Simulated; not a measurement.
# What other settings do to the phonons of LiF (model cell, started as zinc blende), part 2 of 2

Aim: a phonon run on LiF (model cell, started as zinc blende) at the usual settings, then tests of other inputs against it.

DFT PBEsol, scalar-relativistic, plane waves, PAW; PAW set soft_1.

So far, highest frequency on the path or at a solved wavevector (cm⁻¹): step 3 (the dispersion) 658.

The structure was built from a prototype and need not be the compound's stable phase.

### Step 5. Test: spin polarisation on

The change under test: spin polarisation on. A non-magnetic cell should fall back to the same result. Against the base run the input also has no typed dielectric and Born tensors, no q mesh and Gaussian smearing of 0.05 eV.

This step: DFT PBEsol, scalar-relativistic, plane waves, PAW; PAW set soft_1.

File input.yaml:

```yaml
crystal:
  lattice:
    - [0.0, 2.1550171498, 2.1550171498]
    - [2.1550171498, 0.0, 2.1550171498]
    - [2.1550171498, 2.1550171498, 0.0]
  atoms:
    - { symbol: Li, position: [0.0, 0.0, 0.0], spin: 1.0 }
    - { symbol: F, position: [0.25, 0.25, 0.25] }
kpoints:
  mp_grid: { grid: [8, 8, 8] }
hamiltonian:
  xc: pbesol
  pseudopotentials: { kind: paw, paw: { folder: soft_1 }, xc_functional: pbe }
scf:
  occupations: { method: gaussian, width: 0.05 }
output:
  eigenvalues: true
  populations: true
magnetization:
  spin_polarized: true
phonons:
  method: dfpt
```

Started as:

```sh
dft run input.yaml --threads 4 --pin off --max-ram 10240MiB --backend cpu --events-out ev --progress --plain --runs-dir out
```

Numbers of over 12 decimals in the logs are rounded to 6 here.

What it wrote:

```text
zone centre: on kpoints.mp_grid the ground state, and the responses unless they are solved on pairs of k-points, stand on 59 of the mesh's 512 k-points, reduced under 8 symmetry operations, with k and −k counted as one. Each operation leaves every solved displacement unchanged or reverses it
[...]
Crystal: 2 atoms, lattice volume = 20.016 Å³
Basis set: ecut = 420 eV, 387 PW (Γ), exchange–correlation on 48×48×48 points (8 copies of the dense FFT grid, shifted against one another)
Bands: 10, of which v1, the nominal top of the filled ones, is band 5 counted from 1 (4 counted from 0)
Symmetry: 24 space group operations
[...]
k-points: 29 of 512 (time reversal used)
[...]
Starting moments: Σ|m| = 1 μB on 1 of 2 sites
[...]
SCF 1 converged in 14 iterations: F = -1006.495153 eV  dr2 = 1.07e-13
[...]
Bands: 9, of which v1, the nominal top of the filled ones, is band 5 counted from 1 (4 counted from 0)
k-points: 59 of 512 (irreducible under 8 space group operations, time reversal used)
[...]
Stability of the state it starts from, as read at its close in the collinear treatment: not read negative (Ritz values of 1 − χ₀K, real part plus size of imaginary part, from 0.70 to 0.85, by its mixing steps under the symmetry group of the SCF that read it); its run was given moments
iter 1 solved again at ethr=3.70e-7 eV; its pass at ethr=3.10e-3 eV (dr2=3.70e-5 eV) is discarded
SCF iter   1: F=—  HF=-1006.495153 eV  |F-HF|=—  |Δ(HF+E_count)|=         —  Δρ=2.57e-7 (↑2.57e-7 ↓2.57e-7)  dr2=2.44e-11  dr2_m=0.00e0  M=0.000 μB ∫|m|=0.000 μB  β_m=0.30  ethr=3.70e-7  ⟨swp⟩=2.0  Hψ=4537  notcnv=0
eigensolver tolerance schedule: the retry pair's looser diagonalisation over-reported the residual by 1520887.25 of it (diagonalisation noise at an unbounded share of the residual, at the tolerance the schedule requests for it); recorded, not acted on — ethr = c·dr2/N_el stays at c = 1.0e-1
[...]
SCF iter   2: F=—  HF=-1006.495153 eV  |F-HF|=—  |Δ(HF+E_count)|=   7.01e-7  Δρ=1.65e-7 (↑1.65e-7 ↓1.65e-7)  dr2=1.11e-11  dr2_m=0.00e0  M=0.000 μB ∫|m|=0.000 μB  β_m=0.24  ethr=1.00e-12  ⟨swp⟩=3.0  Hψ=977  notcnv=0
SCF iter   3: F=-1006.495153 eV  HF=-1006.495153 eV  |F-HF|=2.27e-12  |Δ(HF+E_count)|=  2.50e-12  Δρ=8.70e-8 (↑8.70e-8 ↓8.70e-8)  dr2=2.92e-12  dr2_m=0.00e0  M=0.000 μB ∫|m|=0.000 μB  ethr=1.00e-12  ⟨swp⟩=4.0  Hψ=1550  notcnv=0
SCF 2 converged in 3 iterations: F = -1006.495153 eV  dr2 = 2.92e-12
[...]
SCF converged after 3 iterations
Magnetization: 0.0000 μB (5.0000 up, 5.0000 down)
Absolute magnetization: 0.0000 μB (∫|ρ↑−ρ↓|)
[...]
Per-site moments (μB) at R_I (Å): [(0.0, 0.769849), (0.0, 0.769849)]
Free energy (F): -1006.495153 eV
[...]
Internal energy: -1006.495153 eV  (E = F + TS)
E sigma→0 (E₀):  -1006.495153 eV
Fermi energy:    2.778591 eV
[...]
--- Band table (eV; the first three rows and the last of 118) ---
[...]
ASR residual: 9.217e-5 → 0.000e0 eV/Å²; symmetrization residual: 2.523e-6 eV/Å²
  ASR residual per site (eV/Å²): 2.54e-5 9.22e-5
  Γ frequencies (cm⁻¹): 0.00 0.00 0.00 432.32 432.32 432.32
  non-analytic LO–TO correction: not included (Born effective charges unavailable; polar crystals: no LO–TO splitting at Γ)
--- Löwdin populations: 2 sites ---
  site symbol       q [e]    m [muB]
     0     Li      2.2036     0.0000
     1      F      7.7374     0.0000
  spilling = 0.005895 (of n_electrons = 10.000000)
```

It took 2.8 s on 4 threads of Arm Neoverse V1, shared host; peak memory 0.32 GiB.

This step gave:

- gap by spin: 7.678, 7.678 eV
- sum-rule residual before enforcement: 9.22e-5 eV/Å²

Without the LO-TO term. Patterns of degenerate modes are one choice out of their space. The modes at Γ (shares of kinetic energy by element, %):

| mode | frequency (cm⁻¹) | symmetry | Li % | F % |
| --- | --- | --- | --- | --- |
| 1 | 0.0 | acoustic | 27 | 73 |
| 2 | 0.0 | acoustic | 27 | 73 |
| 3 | 0.0 | acoustic | 27 | 73 |
| 4 | 432.3 | T2 | 73 | 27 |
| 5 | 432.3 | T2 | 73 | 27 |
| 6 | 432.3 | T2 | 73 | 27 |

With spin polarisation on the modes at Γ move by less than 0.1 cm⁻¹.

### Step 6. Test: Methfessel-Paxton smearing 0.05 eV

The change under test: Methfessel-Paxton smearing 0.05 eV. Smearing changes how the states near the Fermi level or the gap screen a displacement. Against the base run the input also has a 2×2×2 q mesh and no typed dielectric and Born tensors.

File input.yaml:

```yaml
crystal:
  lattice:
    - [0.0, 2.1550171498, 2.1550171498]
    - [2.1550171498, 0.0, 2.1550171498]
    - [2.1550171498, 2.1550171498, 0.0]
  atoms:
    - { symbol: Li, position: [0.0, 0.0, 0.0] }
    - { symbol: F, position: [0.25, 0.25, 0.25] }
kpoints:
  mp_grid: { grid: [8, 8, 8] }
hamiltonian:
  xc: pbesol
  pseudopotentials: { kind: paw, paw: { folder: soft_1 }, xc_functional: pbe }
scf:
  occupations: { method: methfessel_paxton, width: 0.05 }
output:
  eigenvalues: true
phonons:
  method: dfpt
  qmesh: [2, 2, 2]
  temperatures: { t_max: 1000, t_step: 50 }
  qpath:
    path:
      - [[0.0, 0.0, 0.0], [-0.5, -0.5, 0.0], [-0.375, -0.375, 0.25]]
      - [[-0.375, 0.0, 0.375], [0.0, 0.0, 0.0], [0.0, 0.0, 0.5], [-0.5, -0.25, 0.25], [-0.5, -0.5, 0.0]]
    npoints: 10
```

What it wrote:

```text
[...]
Crystal: 2 atoms, lattice volume = 20.016 Å³
Basis set: ecut = 420 eV, 387 PW (Γ), exchange–correlation on 48×48×48 points (8 copies of the dense FFT grid, shifted against one another)
Bands: 9, of which v1, the nominal top of the filled ones, is band 5 counted from 1 (4 counted from 0)
Symmetry: 24 space group operations
k-points: 29 of 512 (time reversal used)
[...]
SCF iter   1: F=—  HF=-1006.428208 eV  |F-HF|=—  |Δ(HF+E_count)|=         —  Δρ=5.69e-2  dr2=4.24e-1  ethr=3.10e-3  ⟨swp⟩=5.2  Hψ=1632  notcnv=0
[...]
SCF iter   8: F=-1006.495153 eV  HF=-1006.495153 eV  |F-HF|=6.82e-13  |Δ(HF+E_count)|=  3.38e-10  S|Δr|=    0.00e0  Δρ=5.57e-8  dr2=4.68e-13  ethr=1.00e-12  ⟨swp⟩=5.0  Hψ=885  notcnv=0
SCF 1 converged in 8 iterations: F = -1006.495153 eV  dr2 = 4.68e-13
[...]
SCF iter   3: F=-1006.495153 eV  HF=-1006.495153 eV  |F-HF|=3.07e-12  |Δ(HF+E_count)|=  6.59e-12  S|Δr|=    0.00e0  Δρ=2.04e-7  dr2=4.21e-12  ethr=1.00e-12  ⟨swp⟩=1.0  Hψ=638  notcnv=0
SCF 2 converged in 3 iterations: F = -1006.495153 eV  dr2 = 4.21e-12
k-points: 95 of 512 (irreducible under 4 space group operations, time reversal used)
[...]
SCF iter   3: F=-1006.495153 eV  HF=-1006.495153 eV  |F-HF|=2.27e-13  |Δ(HF+E_count)|=  1.14e-12  Δρ=7.59e-8  dr2=5.97e-13  ethr=1.00e-12  ⟨swp⟩=1.0  Hψ=2090  notcnv=0
SCF 3 converged in 3 iterations: F = -1006.495153 eV  dr2 = 5.97e-13
[...]
SCF converged after 8 iterations
Stability not checked: this state was not tested for a lower state beside it, because cold or Methfessel-Paxton smearing, or corrected tetrahedra, fill the levels in a way that the test cannot read (fill_not_monotonic; see scf.lower_state_search)
Free energy (F): -1006.495153 eV
[...]
Internal energy: -1006.495153 eV  (E = F + TS)
E sigma→0 (E₀):  -1006.495153 eV
Fermi energy:    2.778592 eV
Step filling:    the computed levels leave a gap of 7.6783 eV = 153.6 smearing widths at the electron count; against every level under it full and every level over it empty, smearing changes F+E_penalty+E_count by +0.00e0 meV and its σ→0 estimate by +0.00e0 meV
[...]
--- Band table (eV; the first three rows and the last of 29) ---
[...]
ASR residual: 4.171e-5 → 0.000e0 eV/Å²; symmetrization residual: 3.884e-7 eV/Å²
  ASR residual per site (eV/Å²): 1.31e-5 4.17e-5
  Γ frequencies (cm⁻¹): 0.00 0.00 0.00 432.32 432.32 432.32
  Unit cell's response to a homogeneous field, on a k mesh of 8×8×8: 1 representative field direction (Σ response iterations 6)
  ε∞ (high-frequency dielectric tensor):
        1.904268     0.000000    -0.000000
       -0.000000     1.904268     0.000000
        0.000000     0.000000     1.904268
  ε⁰ (static dielectric tensor): not given — the deck does not say what the cell's rigid motions are, and on a molecule in a box or a wire the rigid rotations would enter the sum over the modes at Γ. For a crystal or a slab, whose only rigid motions are the translations, set phonons.rigid_motions: translations.
  Born effective charges Z* (e; rows j = field, columns β = displacement):
    site 0:
         0.98381   -0.00000    0.00000
         0.00000    0.98381   -0.00000
         0.00000   -0.00000    0.98381
    site 1:
        -0.98381    0.00000   -0.00000
        -0.00000   -0.98381    0.00000
        -0.00000    0.00000   -0.98381
  Z* charge neutrality: 8.157e-7 e pre-enforcement
[...]
optical modes at Γ without the LO–TO term, one row a degenerate level:
      ω (cm⁻¹)  modes    IR ((D/Å)²/amu)
        432.32      3            13.1788
  optical modes at Γ + LO–TO along q̂ = [1.0000, 0.0000, 0.0000]:
      ω (cm⁻¹)  modes    IR ((D/Å)²/amu)
        432.32      2             8.7859
        657.81      1             4.3929
  optical modes at Γ + LO–TO along q̂ = [0.0000, 1.0000, 0.0000]:
      ω (cm⁻¹)  modes    IR ((D/Å)²/amu)
        432.32      2             8.7859
        657.81      1             4.3929
  optical modes at Γ + LO–TO along q̂ = [0.0000, 0.0000, 1.0000]:
      ω (cm⁻¹)  modes    IR ((D/Å)²/amu)
        432.32      2             8.7859
        657.81      1             4.3929
--- Phonons (arbitrary-q DFPT): 3 irreducible q on the 2×2×2 mesh ---
[...]
interpolated dispersion: 63 rows × 6 modes
[...]
```

Elapsed: 5.8 s, on 4 threads; peak memory 0.41 GiB; 20 s of CPU time.

This step gave:

- sum-rule residual before enforcement: 4.17e-5 eV/Å²
- miss of the charge sum rule: 8.16e-7 e
- lowest mode on the q mesh (acoustic modes at Γ apart): 121.2 cm⁻¹

Frequencies (cm⁻¹) solved at each irreducible wavevector; negative means imaginary. Frequencies by wavevector, by row:

| q in reciprocal lattice units | star | mode 1 | mode 2 | mode 3 | mode 4 | mode 5 | mode 6 |
| --- | --- | --- | --- | --- | --- | --- | --- |
| 0 0 0 | 1 | 0 | 0 | 0 | 432.3 | 432.3 | 432.3 |
| 0 0 -0.5 | 4 | 121.2 | 121.2 | 348.2 | 434.2 | 434.2 | 563.6 |
| 0 -0.5 -0.5 | 3 | 206.4 | 206.4 | 334.2 | 441.4 | 441.4 | 553.4 |

Without the LO-TO term. Patterns of degenerate modes are one choice out of their space. The modes at Γ (shares of kinetic energy by element, %):

| mode | frequency (cm⁻¹) | symmetry | Li % | F % |
| --- | --- | --- | --- | --- |
| 1 | 0.0 | acoustic | 27 | 73 |
| 2 | 0.0 | acoustic | 27 | 73 |
| 3 | 0.0 | acoustic | 27 | 73 |
| 4 | 432.3 | T2 | 73 | 27 |
| 5 | 432.3 | T2 | 73 | 27 |
| 6 | 432.3 | T2 | 73 | 27 |

With Methfessel-Paxton smearing 0.05 eV the modes at Γ move by less than 0.1 cm⁻¹. The gap is many times the width, so the smearing changes the occupations by next to nothing.

### Step 7. Summary of results

| Quantity | Value |
| --- | --- |
| highest optical mode at the zone centre (no LO-TO term), base | 432 cm⁻¹ |
| lowest optical zone-centre mode, base | 432 cm⁻¹ |
| highest optical mode at the zone centre (no LO-TO term), spin polarisation on | 432 cm⁻¹ |
| lowest optical zone-centre mode, spin polarisation on | 432 cm⁻¹ |
| highest optical mode at the zone centre (no LO-TO term), Methfessel-Paxton smearing 0.05 eV | 432 cm⁻¹ |
| lowest optical zone-centre mode, Methfessel-Paxton smearing 0.05 eV | 432 cm⁻¹ |

What this shows: With a key typed from memory the run was refused at the start: a misspelt key. With spin polarisation on the modes at Γ move by less than 0.1 cm⁻¹. With Methfessel-Paxton smearing 0.05 eV the modes at Γ move by less than 0.1 cm⁻¹. The gap is many times the width, so the smearing changes the occupations by next to nothing. The program warns that the interpolation holds no quadrupole term, so branches close to Γ can be off in this crystal. The PAW files were made for PBE and serve the other functionals too. The starting cell was built on a prototype and not taken from a measurement, so the phase need not exist. These are harmonic frequencies at zero temperature: anharmonic shifts, linewidths and thermal expansion are left out.

[Logs are printed without paths, hosts, clocks, repeated set-up lines and the standing remarks that a program may print on its own settings, such as how far it seeks lower states.]

[Hosts, paths, dates, database ids (printed as entryN), source tags and the programs' standing remarks are cut or masked in the printed files.]
